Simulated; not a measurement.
### (10,0) carbon nanotube bundle (120 atoms): cost and accuracy of settings

The cell holds 120 atoms: 120 C. Cell: a = 11.130 Å, b = 11.130 Å, c = 12.544 Å, α = 90.0°, β = 90.0°, γ = 120.0°. It derives from C (graphene). graphene sheet (a = 2.46 A) rolled into an (10,0) tube of diameter 7.83 A, 3 periods, hexagonal bundle with 3.3 A between walls; minimised with a classical potential (cell length normal to the plane free). The structure's axis is c.

```yaml
method: Kohn-Sham DFT, PBE+D3(BJ), PAW (set soft_2), plane waves (and 3 further levels or steps)
program: unnamed code
settings_of_one_run: cutoff 420 eV, 2×2×1 k-mesh, Fermi-Dirac occupations, smearing width 0.05 eV, threads 4, repeats 1×1×1
cost: 8 runs, 25 min in all on 4 threads of Arm Neoverse V2, shared host (the runs of this entry)
notes: The program’s warnings: structure snapped to symmetry and xc potential rough in thin density. At 120 atoms the run with support functions high takes roughly 5.9 times the time of plane waves (whose run also made extra analyses, so the like-for-like ratio is larger), in 16 SCF cycles against 8. Levels near the Fermi energy are neither full nor empty under the smearing, so no gap is quoted.
free_energy_per_atom: -250.8953 eV/atom
density: 1.778 g/cm³
pressure: 11.47 GPa
r_m_s_force_component: 0.1393 eV/Å
wall_time_of_the_8_dft_runs: 25 min
```

Tightening the reference moves its forces by 0.13 % with a cutoff of 600 eV and 137 % with the k-mesh 3×3×2, so it isn't converged in k-sampling. Of the other numerical variants, support functions high (0.99 %) stays within 1 % of the reference; Γ point alone (34 %) lies over 1 %. Among the changes of functional, dispersion, potentials or spin set against this reference, functional LDA (no dispersion) moves the forces most, by 96 meV/Å r.m.s. (69 %).

[Logs are printed without paths, hosts, clocks, repeated set-up lines and the standing remarks that a program may print on its own settings, such as how far it seeks lower states.]

[Hosts, paths, dates, database ids (printed as entryN), source tags and the programs' standing remarks are cut or masked in the printed files.]
